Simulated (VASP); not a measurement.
# Screening length, field energy and apparent supercell permittivity of an Ag(110) slab

## What is wanted

Models of silver electrodes, tunnelling tips and field emitters need to know where a silver face begins to screen an applied field, and how much energy the field gives to the metal. For a thin Ag(110) slab we have the dipole without field and in one weak field along the normal. This memo derives from these the screening length, and the energy at twice that field. It also works out the permittivity that a careless reading of the periodic cell would assign to the slab.

## Model

The slab is neutral and sits in an outer field F₀, the field in the vacuum beside it. The field enters the energy functional only through the term −pF₀, where p is the dipole of one surface cell along the field. At the self-consistent minimum, the change of the density with the field contributes nothing to first order, so

dE/dF₀ = −p(F₀).

This force theorem holds for any variational functional. With smeared occupations, E is the electronic free energy.

The one approximation is that the dipole is linear in the field, p = p₀ + αF₀, with the atoms held. Integration gives

E(F₀) − E(0) = −p₀F₀ − ½αF₀².

A dipole layer of p per area A steps the potential by p/(ε₀A). The induced part of the step is αF₀/(ε₀A), so the slab removes from the voltage drop the share of a vacuum layer of thickness

ℓ = α/(ε₀A).

A perfect conductor removes the whole distance between its two image planes, which are the centroids of the induced surface charge. A dielectric of effective thickness t_eff removes only t_eff(1 − 1/ε). A single value of ℓ cannot separate t_eff from ε, but silver is a metal, and the conductor's reading is the natural one.

In a cell of height c the mean field is F₀(1 − ℓ/c), while the displacement is ε₀F₀. Their ratio gives the apparent permittivity

ε_cell = 1/(1 − ℓ/c).

It tends to 1 as vacuum is added, so it describes the cell and not the silver.

Of the quantities below, only the dipoles are results of the PBE calculation. The fields were chosen, and A, t and c describe a cell built with the measured lattice constant of silver, not one optimised with PBE.

| quantity | symbol | value | unit | origin |
| --- | --- | --- | --- | --- |
| dipole of a cell without field, counted along the field direction | p_0 | 0 | e Å | computed [1] |
| weak field in the vacuum | F_1 | 0.05000 | V/Å | computed [1] |
| dipole in that field | p_1 | 0.037688 | e Å | computed [1] |
| stronger field | F_3 | 0.1000 | V/Å | computed [1] |
| area of the cell | A | 11.83 | Å² | computed [1] |
| distance between the outer atomic planes | t | 8.676 | Å | computed [1] |
| period of the supercell along the normal | c | 26.68 | Å | computed [1] |

[1] Computed: VASP 6.6.1, plane waves and PAW, slab, PBE.

Constants: ε_0 = 8.8542×10⁻¹² F/m; e = 1.6022×10⁻¹⁹ C.

## Working

**Vacuum permittivity in atomic-scale units.** Dividing by e turns F/m into 1/(V m), and the factor 10⁻¹⁰ turns metres into ångströms:

ε̃₀ = (8.8542×10⁻¹² / 1.6022×10⁻¹⁹) × 10⁻¹⁰ = 0.005526 e/(V Å)

**Polarisability of one surface cell.**

α = (p₁ − p₀)/F₁ = (0.037688 − 0)/0.05000 = 0.7538 e Å²/V

**Screening length.**

ℓ = α/(ε̃₀A) = 0.7538/(0.005526 × 11.83) = 11.53 Å

**Reach beyond the outer atomic planes.**

ℓ − t = 11.53 − 8.676 = 2.85 Å

By symmetry half of this, about 1.4 Å, lies outside each face. Half a plane spacing, roughly 0.7 Å, leads to the edge of the equivalent uniform background of positive charge. The remainder is the distance by which the centroid of the induced charge lies beyond that edge, in the region where the electrons spill out.

**Dipole at the stronger field.**

p₃ = p₀ + αF₃ = 0 + 0.7538 × 0.1000 = 0.07538 e Å

**Energy at the stronger field.** The product e Å × V/Å is an eV, and the factor 1000 gives meV:

ΔE = (−0 × 0.1000 − ½ × 0.7538 × 0.1000²) × 1000 = −3.769 meV per surface cell

**Step of the vacuum level across the slab.**

ΔV = p₃/(ε̃₀A) = 0.07538/(0.005526 × 11.83) = 1.15 V

**Apparent permittivity of the supercell.**

ε_cell = 1/(1 − 11.53/26.68) = 1.76

**Outward pull on each face, for full screening.** With 1 V/Å = 10¹⁰ V/m and 1 Pa = 10⁻⁹ GPa:

½ε₀F₃² = ½ × 8.8542×10⁻¹² × (0.1000 × 10¹⁰)² × 10⁻⁹ = 0.00443 GPa

| step | symbol | value | unit |
| --- | --- | --- | --- |
| vacuum permittivity in e/(V Å) | ε~_0 | 0.005526 | e/(V Å) |
| polarisability of a cell | α | 0.7538 | e Å²/V |
| screening length | ℓ | 11.53 | Å |
| screening length less the distance between the outer planes | ℓ-t | 2.85 | Å |
| dipole at the stronger field | p_3 | 0.07538 | e Å |
| change of energy at the stronger field | ΔE | −3.769 | meV |
| step of the vacuum level across the slab at that field | ΔV | 1.15 | V |
| apparent permittivity of the supercell | ε_cell | 1.76 | – |
| electrostatic pull on each face if the field were screened fully | 1/2ε_0F^2 | 0.00443 | GPa |

## Check against the self-consistent runs

The reference is a set of PBE slab calculations in which the field was applied and the density converged anew.

Computed dipole and energy, atoms held (computed: VASP 6.6.1, plane waves and PAW, slab, PBE):

| field (V/Å) | dipole (e Å) | energy change (meV) |
| --- | --- | --- |
| 0 | 0 | 0 |
| 0.05000 | 0.03769 | −0.9424 |
| −0.05000 | −0.03769 | −0.9424 |
| 0.1000 | 0.07540 | −3.770 |

| quantity | by hand | reference | unit | hand value less reference |
| --- | --- | --- | --- | --- |
| dipole at the stronger field; reference: self-consistent run with a dipole correction | 0.07538 | 0.07540 (a) | e Å | −2.0×10⁻⁵ |
| change of energy; reference: difference of total energies | −3.769 | −3.770 (a) | meV | +0.0010 (+0.0 %) |

(a) Full calculation, as in [1].

The energies agree within rounding. This is a real test of the force theorem, because the estimate used dipoles only. The computed energies at the two field strengths also stand in the ratio of four to one within rounding, as a quadratic law requires when the field doubles.

The estimated dipole is low by two units in the last printed digit, about 0.03 %. The sign reversal of the dipole with the field rules out a quadratic term. A small positive cubic term would have the right sign, but so slight a difference may equally be the convergence of the runs.

Estimate and reference share functional and geometry, so the agreement says nothing about the error of either.

## Answer and its doubt

For this slab ℓ is 11.5 Å, and a field of 0.1 V/Å lowers the energy by 3.8 meV per surface cell. The permittivity of 1.76 should not be used for silver in any device model.

The larger doubt lies in the geometry. The printed t and A fit seven equally spaced planes of an ideal fcc crystal, for which A = 4√2 d² and t = 6d, with d the plane spacing. The lattice constant behind them is the measured one, and no layer has been relaxed. On open metal faces the outer layer usually moves inward, which would shorten ℓ. Here, however, the computed stress along the normal is compressive: a uniform stretch of the slab in that direction would lower its PBE energy. That favours a thicker slab and a longer ℓ, but it does not fix how the outer layer itself would move, so the sign of the error stays open until the slab is relaxed. For scale, a shift of ℓ by one or two tenths of an ångström either way would change the size of the energy gain by a per cent or two.

Letting the atoms respond to the field is a separate effect: starting from equilibrium, it can only lower the energy further and raise α. The pull on a whole face is tiny beside the elastic moduli of metals, which are roughly tens to hundreds of GPa. It does not, however, limit the forces on single layers that are linear in the field and cancel over the face.

The linear model must fail at much higher fields. In a calculation with a wide vacuum, it also fails once the outer potential drops below the Fermi level and electrons leave the slab.

## What would do better

The first step is to optimise the bulk lattice constant with PBE, relax a slab built with it without field, and then relax it again in the field. The second is to repeat the work for thicker slabs. In the full calculation the potential at the inner layers stays practically level in the field, so the slab screens as a conductor. Then ℓ should grow by the full added thickness and ℓ − t stay constant, apart from small quantum-size oscillations. A dielectric would give a smaller slope, 1 − 1/ε.

## A neighbouring quantity

The same law gives the capacitance of two Ag(110) faces across a vacuum gap. The effective gap is the distance between the facing atomic planes, less the reach of the image plane from each side. Computing this capacitance for several gaps would test whether the image plane belongs to the face itself, and at what separation the two electron clouds begin to overlap and the picture breaks down.

Measured cost of this study's runs, whether or not they are used above (VASP, PBE, Ag, 7 atoms, k-mesh 12×18×1, cutoff 300 eV), all on 2 MPI ranks of AMD EPYC 9R45 (Zen 5), shared host:

| run | runs | wall time |
| --- | --- | --- |
| SCF, bands and DOS | 1 | 3.2 min |
| SCF | 3 | 1.9 min each |
